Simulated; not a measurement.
# AgRhO2 in the delafossite structure: parallel and opposed starts

Several magnetic starts are tried on AgRhO2 in the delafossite structure.

Main program and level: unnamed code; PBE with U = 1.9 eV on Rh d, ortho-atomic projectors; plane waves, U on orthogonalised atomic orbitals unless named otherwise, collinear spin, no spin–orbit coupling.

### 1. Set-up

The structure is trigonal, space group R-3m (No. 166). Conventional cell: a = 3.078 Å, b = 3.078 Å, c = 18.709 Å, α = 90.00°, β = 90.00°, γ = 120.00°. Nearest to Ag lie 2 O at 2.10 Å. Rh has 6 O at 2.05 Å nearest. O has 3 Rh at 2.05 Å and 1 Ag at 2.10 Å nearest. delafossite prototype, lattice guessed from radii. Farther neighbours and most contacts between anions are not listed.

This cell was built for the study (delafossite prototype, lattice guessed from radii), not taken from an experiment; the compound need not form in this structure.

The cell was relaxed beforehand under PBE with U = 1.6 eV on Rh d, ortho-atomic projectors, D3(BJ) dispersion, from parallel moments.

### 2. Which atoms carry moments

One run in the crystal's own cell, under PBE with U = 1.9 eV on Rh d, ortho-atomic projectors, shows which elements keep a moment. Transition or f elements with 0.3 μB or more enter the spin model; moments induced on other atoms do not.

input.yaml reads:

```yaml
crystal:
  lattice:
    - [1.539017773, 0.888552325, 6.23627602]
    - [-1.539017773, 0.888552325, 6.23627602]
    - [0.0, -1.777104651, 6.23627602]
  atoms:
    - { symbol: Ag, position: [0.0, 0.0, 0.0] }
    - { symbol: Rh, position: [0.5, 0.5, 0.5], spin: 1.0 }
    - { symbol: O, position: [0.112222959, 0.112222959, 0.112222959] }
    - { symbol: O, position: [0.887777041, 0.887777041, 0.887777041] }
magnetization:
  spin_polarized: true
kpoints:
  mp_grid: { grid: [10, 10, 10] }
hamiltonian:
  xc: pbe
  hubbard:
    sites: [{ species: Rh, l: d, u_eff: 1.9 }]
    projectors: ortho-atomic
scf:
  occupations: { method: fermi_dirac, width: 0.05 }
output:
  eigenvalues: true
```

On the command line:

```bash
$ dft run input.yaml --threads 4 --pin off --max-ram 8192MiB --backend cpu --events-out ev --progress --plain --runs-dir out
```

Numbers of over 12 decimals in the logs are rounded to 6 here.

The log of the run:

```text
basis.fft_grid_basis auto: the FFT boxes are laid along the combinations [[1, 0, -1], [0, 1, -1], [0, 0, 1]] of the cell's own vectors, 3.078, 3.078 and 6.485 Å long. The dense box has 24×24×45 points. Along the cell's own vectors, as sized, it would have 45×45×45, 3.52 times as many. Of the 12 symmetry operations that the crystal satisfies within crystal.symmetry.tolerance (time reversal apart; of a slab, those that [...]
Engine: dft, aarch64-unknown-linux-gnu
Pseudopotentials: kind: paw
Pseudopotential: Ag, paw, valence charge 19, recommended cutoff 420 eV (normal), Ag.paw
Pseudopotential: Rh, paw, valence charge 17, recommended cutoff 420 eV (normal), Rh.paw
Pseudopotential: O, paw, valence charge 6, recommended cutoff 420 eV (normal), O.paw
Functional definition: PBE
  parameter kappa = 0.804
  parameter beta = 0.066725
  exchange = pbe_x(kappa = kappa, mu = beta*pi^2/3)
  correlation = pbe_c(beta = beta)
Crystal: 4 atoms, lattice volume = 51.169 Å³
Basis set: ecut = 420 eV, 981 PW (Γ), FFT grids on a1−a3, a2−a3, a3
Bands: 30, of which v1, the nominal top of the filled ones, is band 24 counted from 1 (23 counted from 0)
Symmetry: 12 space group operations
Space group: R-3m (ITA 166), of the structure as read, at distance tolerance 3.7e-5 Å
Magnetic group: BNS 166.97 (UNI 1327), of the structure as read, at distance tolerance 3.7e-5 Å
k-points: 116 of 1000
Non-local potential: Ag, projectors of the file, l = 0: 3, l = 1: 2, l = 2: 2, l = 3: 1
Non-local potential: Rh, projectors of the file, l = 0: 3, l = 1: 2, l = 2: 2, l = 3: 1
Non-local potential: O, projectors of the file, l = 0: 2, l = 1: 2, l = 2: 1
PAW form: soft (Blöchl's): semilocal exchange-correlation on the pseudo side does not see the compensation charge
PAW one-centre angular grid: Ag, 590 points (default); XC on 64 Gauss nodes
PAW one-centre angular grid: Rh, 590 points (default); XC on 64 Gauss nodes
PAW one-centre angular grid: O, 110 points (default); XC on 64 Gauss nodes
Initial density: superposition of atomic densities (chi_scale 0.1, normalization cell, long waves kept (reshape's long-wave potential 0.92 eV rms))
Starting moments: Σ|m| = 1 μB on 1 of 4 sites
Initial wavefunctions: pseudopotential atomic-orbital guess
Functional: x = pbe(κ = 0.804, μ = 0.219515), c = pbe(β = 0.066725)
SCF iter   1: F=—  HF=-15127.777813 eV  |F-HF|=—  |Δ(HF+E_count)|=         —  Δρ=9.21e-2 (↑8.49e-2 ↓9.21e-2)  dr2=4.44e1  dr2_m=2.59e-1  M=1.591 μB ∫|m|=1.591 μB  β_m=1.00  ethr=3.10e-3  ⟨swp⟩=5.8  Hψ=25447  notcnv=0
preconditioner: auto → Kerker (q_TF=auto, 2.699 Å⁻¹)  [metal: Δε(μ)=0.011 eV  Ē_g=11.712 eV  σ=0.050 eV  W_gap=0.05  n_scr=16 (ndim 8)  ℏωp=29.4 eV  f_vac=0.004  D(μ)=2.18/eV (n_scr^D=22)]
[...]
iter 16 did not close the SCF: its close was put off for a magnetic moment that had not settled (scf_convergence_deferred on its scf_iter line)
SCF iter  16: F=-15124.496735 eV  HF=-15124.496735 eV  |F-HF|=4.73e-11  |Δ(HF+E_count)|=   1.02e-9  Δρ=8.93e-7 (↑5.68e-7 ↓8.93e-7)  dr2=3.18e-10  dr2_m=1.76e-10  M=0.000 μB ∫|m|=0.000 μB  β_m=0.95  ethr=2.85e-11  ⟨swp⟩=1.0  Hψ=19732  notcnv=0
SCF iter  17: F=-15124.496735 eV  HF=-15124.496735 eV  |F-HF|=1.82e-12  |Δ(HF+E_count)|=  2.27e-10  Δρ=1.71e-7 (↑1.71e-7 ↓1.33e-7)  dr2=3.16e-11  dr2_m=4.18e-12  M=0.000 μB ∫|m|=0.000 μB  ethr=1.00e-12  ⟨swp⟩=1.0  Hψ=18237  notcnv=0
SCF 1 converged in 17 iterations: F = -15124.496735 eV  dr2 = 3.16e-11
[...]
WARN: the starting moments were not kept: the SCF closed with an absolute magnetisation of 1.9e-6 μB, where they sum to 1 μB in size (1 site). That is at most 0.1 of that sum. Measured as dr2_m measures the in/out step, that magnetisation stands 5.6e-13 eV from none, at or under the dr2_threshold of 1.0e-7 eV: it is no larger than a step whose dr2_m would equal this threshold. The system may hold no moment; this SCF  [...]
SCF converged after 17 iterations
Magnetization: 0.0000 μB (24.0000 up, 24.0000 down)
Absolute magnetization: 0.0000 μB (∫|ρ↑−ρ↓|, with the PAW one-centre terms)
Spin contamination: 0.0000 ħ² per cell (⟨S²⟩ above its minimum at these occupations)
Per-site moments (μB) at R_I (Å): [(3.404181517755308e-7, 0.866069), (3.431802302346172e-7, 0.844931), (5.829938046335731e-8, 0.844931), (5.829938060251955e-8, 0.844931)]
Free energy (F): -15124.496735 eV
Harris-Foulkes:  -15124.496735 eV  (|F-HF|=1.82e-12)
Internal energy: -15124.496733 eV  (E = F + TS)
E sigma→0 (E₀):  -15124.496734 eV
Entropy (-TS):   -0.000002 eV (-0.001 meV/atom)
Fermi energy:    13.431012 eV
--- Per-component energies (eV) ---
  E_band       = -495.944759
  E_kinetic    = 1447.941506
  E_local      = -5252.337157  (includes V_loc(G=0)·N_el)
  E_nonlocal   = 533.731723
  E_hartree    = 2116.211035
  E_xc         = -551.356109
  E_vxc        = -697.809748  (∫ρ·V_xc dr)
  E_hubbard    = 1.003330  (on-site DFT+U / exact-exchange correction)
  E_vhub       = -5.175775  (the Hubbard potential's part of the band-sum identity)
  E_paw        = -7805.679366  (= ΣΔE_a)
  E_vpaw       = -754.723962  (= ΣTr[D̂ρ^β])
  E_aug_tail   = 0.006368  (compensation charges beyond the density's cutoff)
  E_ewald      = -5614.018063
  E_smearing   = -0.000002  (= −TS)
  E_closure    = 0.000000  (closes the sum)
  Σ components = -15124.496735   (vs F -15124.496735, Δ=0.00e0)
--- Band table (eV; the first three rows and the last of 232) ---
  k-point 0 ↑: bands = [... 20 lower, 10.4904, 10.9520, 10.9520, 11.7542, 14.6458, 16.3272, 16.3272, 19.0171, ... 2 higher]
  k-point 1 ↑: bands = [... 20 lower, 10.0284, 11.3160, 11.4599, 11.8056, 14.7935, 16.0134, 16.2634, 19.4560, ... 2 higher]
  k-point 2 ↑: bands = [... 20 lower, 10.1896, 11.5671, 11.9665, 11.9798, 14.9788, 15.5831, 16.1328, 20.3871, ... 2 higher]
  k-point 115 ↓: bands = [... 20 lower, 10.8949, 11.2296, 11.2296, 12.6734, 15.5102, 16.1716, 16.1716, 17.5035, ... 2 higher]
Occupation matrices written to <dir>
```

It took 8.2 s on 4 threads of Arm Neoverse V1, shared host; peak memory 0.62 GiB; 31 s of CPU time.

No atom keeps a moment above 0.05 μB.

The run ends non-magnetic; no element reaches 0.3 μB.

### 3. Parallel start

The parallel start is run again with a narrower occupation width, which is kinder to small moments.

input.yaml: that of step 2 with these lines changed.

```diff
@@ -20,3 +20,3 @@
 scf:
-  occupations: { method: fermi_dirac, width: 0.05 }
+  occupations: { method: fermi_dirac, width: 0.04 }
 output:
```

The log of the run:

```text
[...]
Crystal: 4 atoms, lattice volume = 51.169 Å³
Basis set: ecut = 420 eV, 981 PW (Γ), FFT grids on a1−a3, a2−a3, a3
Bands: 30, of which v1, the nominal top of the filled ones, is band 24 counted from 1 (23 counted from 0)
[... 1 set-up line left out ...]
[...]
k-points: 116 of 1000
[...]
Starting moments: Σ|m| = 1 μB on 1 of 4 sites
[...]
SCF iter   1: F=—  HF=-15127.774527 eV  |F-HF|=—  |Δ(HF+E_count)|=         —  Δρ=9.24e-2 (↑8.49e-2 ↓9.24e-2)  dr2=4.45e1  dr2_m=2.64e-1  M=1.602 μB ∫|m|=1.602 μB  β_m=1.00  ethr=3.10e-3  ⟨swp⟩=5.6  Hψ=25454  notcnv=0
[...]
SCF iter  17: F=-15124.496735 eV  HF=-15124.496735 eV  |F-HF|=1.27e-11  |Δ(HF+E_count)|=  4.55e-11  Δρ=1.07e-7 (↑1.07e-7 ↓9.71e-8)  dr2=1.49e-11  dr2_m=1.56e-12  M=0.000 μB ∫|m|=0.000 μB  ethr=1.30e-12  ⟨swp⟩=1.0  Hψ=16726  notcnv=0
SCF 1 converged in 17 iterations: F = -15124.496735 eV  dr2 = 1.49e-11
[...]
SCF converged after 17 iterations
Magnetization: 0.0000 μB (24.0000 up, 24.0000 down)
Absolute magnetization: 0.0000 μB (∫|ρ↑−ρ↓|, with the PAW one-centre terms)
[...]
Per-site moments (μB) at R_I (Å): [(2.560338083954942e-7, 0.866069), (1.853040191659171e-7, 0.844931), (2.7812987813738257e-8, 0.844931), (2.7812987877947014e-8, 0.844931)]
Free energy (F): -15124.496735 eV
[...]
Internal energy: -15124.496735 eV  (E = F + TS)
E sigma→0 (E₀):  -15124.496735 eV
Entropy (-TS):   -0.000000 eV (-0.000 meV/atom)
Fermi energy:    13.422505 eV
[...]
--- Band table (eV; the first three rows and the last of 232) ---
  k-point 0 ↑: bands = [... 20 lower, 10.4904, 10.9520, 10.9520, 11.7542, 14.6458, 16.3272, 16.3272, 19.0171, ... 2 higher]
  k-point 1 ↑: bands = [... 20 lower, 10.0284, 11.3160, 11.4599, 11.8056, 14.7935, 16.0134, 16.2634, 19.4560, ... 2 higher]
  k-point 2 ↑: bands = [... 20 lower, 10.1896, 11.5671, 11.9665, 11.9798, 14.9788, 15.5831, 16.1328, 20.3871, ... 2 higher]
  k-point 115 ↓: bands = [... 20 lower, 10.8949, 11.2296, 11.2296, 12.6734, 15.5102, 16.1716, 16.1716, 17.5035, ... 2 higher]
Occupation matrices written to <dir>
```

Wall time 8.6 s (4 threads); peak memory 0.62 GiB.

No atom keeps a moment above 0.05 μB.

The run ends non-magnetic.

### 4. Compensated q=(0,0,1/2) +− start

Some crystals lose a parallel moment but keep an opposed one, so this pattern is tried.

input.yaml reads:

```yaml
crystal:
  lattice:
    - [1.539017773, 0.888552325, 6.23627602]
    - [-1.539017773, 0.888552325, 6.23627602]
    - [0.0, -3.554209302, 12.47255204]
  atoms:
    - { symbol: Ag, position: [0.0, 0.0, 0.0] }
    - { symbol: Ag, position: [0.0, 0.0, 0.5] }
    - { symbol: Rh, position: [0.5, 0.5, 0.25], spin: 1.0 }
    - { symbol: Rh, position: [0.5, 0.5, 0.75], spin: -1.0 }
    - { symbol: O, position: [0.112222959, 0.112222959, 0.0561114795] }
    - { symbol: O, position: [0.112222959, 0.112222959, 0.5561114795] }
    - { symbol: O, position: [0.887777041, 0.887777041, 0.4438885205] }
    - { symbol: O, position: [0.887777041, 0.887777041, 0.9438885205] }
magnetization:
  spin_polarized: true
kpoints:
  mp_grid: { grid: [10, 10, 5] }
hamiltonian:
  xc: pbe
  hubbard:
    sites: [{ species: Rh, l: d, u_eff: 1.9 }]
    projectors: ortho-atomic
scf:
  occupations: { method: fermi_dirac, width: 0.04 }
output:
  eigenvalues: true
  write_density: true
  write_potential: true
  elf: true
  volumetric_format: npy
```

The log of the run:

```text
[...]
Crystal: 8 atoms, lattice volume = 102.337 Å³
Basis set: ecut = 420 eV, 1979 PW (Γ), FFT grids on a1−a2, a2, −a1−a2+a3
Bands: 59, of which v1, the nominal top of the filled ones, is band 48 counted from 1 (47 counted from 0)
Symmetry: 4 space group operations
[...]
k-points: 141 of 500
[...]
Starting moments: Σ|m| = 2 μB on 2 of 8 sites
[...]
k-point 1 ↑: bands = [... 44 lower, 11.8056, 11.8540, 11.9516, 12.3250, 14.7935, 15.2682, 15.7074, 16.0134, ... 7 higher]
  k-point 2 ↑: bands = [... 44 lower, 11.9665, 11.9798, 12.1375, 12.2161, 14.9788, 15.0101, 15.5394, 15.5831, ... 7 higher]
  k-point 140 ↓: bands = [... 44 lower, 11.9786, 12.0577, 12.5038, 12.6768, 13.9430, 14.4429, 16.0700, 16.0999, ... 7 higher]
Occupation matrices written to <dir>
[key lines of the parts left out:]
SCF converged after 17 iterations
Magnetization: 0.0000 μB (48.0000 up, 48.0000 down)
Free energy (F): -30248.993482 eV
Fermi energy:    13.422511 eV
```

Wall time 66 s (4 threads); peak memory 2 GiB; 4.3 min of CPU time.

No atom keeps a moment above 0.05 μB.

The run ends non-magnetic.

### 5. Compensated q=(0,1/2,1/2) +− start

Some crystals lose a parallel moment but keep an opposed one, so this pattern is tried.

This run holds the same structure in another cell (b 6.485 → 12.969 Å, c 12.969 → 12.599 Å, α 27.5 → 13.7°, β 27.5 → 24.0°).

input.yaml, the sections that differ from step 4:

```yaml
crystal:
  lattice:
    - [1.539017773, 0.888552325, 6.23627602]
    - [-3.078035546, 1.77710465, 12.47255204]
    - [-1.539017773, -0.888552326, 12.47255204]
  atoms:
    - { symbol: Ag, position: [0.0, 0.0, 0.0] }
    - { symbol: Ag, position: [0.0, 0.5, 0.0] }
    - { symbol: Rh, position: [0.5, 0.0, 0.5], spin: 1.0 }
    - { symbol: Rh, position: [0.5, 0.5, 0.5], spin: -1.0 }
    - { symbol: O, position: [0.112222959, 0.0, 0.112222959] }
    - { symbol: O, position: [0.112222959, 0.5, 0.112222959] }
    - { symbol: O, position: [0.887777041, 0.0, 0.887777041] }
    - { symbol: O, position: [0.887777041, 0.5, 0.887777041] }
kpoints:
  mp_grid: { grid: [10, 10, 10] }
output:
  eigenvalues: true
# magnetization, hamiltonian, scf: as in step 4
```

The log of the run:

```text
[...]
Crystal: 8 atoms, lattice volume = 102.337 Å³
Basis set: ecut = 420 eV, 1979 PW (Γ), FFT grids on a1, a2−a3, −2a1+a3
Bands: 59, of which v1, the nominal top of the filled ones, is band 48 counted from 1 (47 counted from 0)
[... 1 set-up line left out ...]
[...]
k-points: 312 of 1000
[...]
Starting moments: Σ|m| = 2 μB on 2 of 8 sites
[...]
k-point 1 ↑: bands = [... 44 lower, 11.8057, 11.8295, 11.9044, 12.6315, 14.7935, 15.0432, 16.0134, 16.0726, ... 7 higher]
  k-point 2 ↑: bands = [... 44 lower, 11.9665, 11.9798, 12.0534, 12.6832, 14.9544, 14.9788, 15.5832, 15.7780, ... 7 higher]
  k-point 311 ↓: bands = [... 44 lower, 12.1740, 12.1740, 12.3636, 12.3636, 14.7325, 14.7325, 15.9997, 15.9997, ... 7 higher]
Occupation matrices written to <dir>
[key lines of the parts left out:]
SCF converged after 17 iterations
Magnetization: 0.0000 μB (48.0000 up, 48.0000 down)
Free energy (F): -30248.993434 eV
Fermi energy:    13.428654 eV
```

Run time: 2.7 min. Hardware: 4 threads; peak memory 3.8 GiB; 11 min of CPU time.

No atom keeps a moment above 0.05 μB.

The run ends non-magnetic.

### 6. What came out

```json
{"start “parallel +”": "non-magnetic", "start “compensated q=(0,0,1/2) +−”": "non-magnetic", "start “compensated q=(0,1/2,1/2) +−”": "non-magnetic"}
```

**Reading.** AgRhO2 in the delafossite structure keeps no moment at this level from any start that finished. The cell was built from a prototype and relaxed; a distortion that needs a larger cell, or another structure that the compound may prefer, is not captured.

[Logs and program files are shortened in this print: banners, set-up blocks, solver, clock and traceback lines can be left out without a mark of their own.]

[Logs are printed without paths, hosts, clocks, repeated set-up lines and the standing remarks that a program may print on its own settings, such as how far it seeks lower states.]

[Hosts, paths, dates, database ids (printed as entryN), source tags and the programs' standing remarks are cut or masked in the printed files.]

[Where a cell is said to come from a database of computed structures, the database is the Materials Project.]
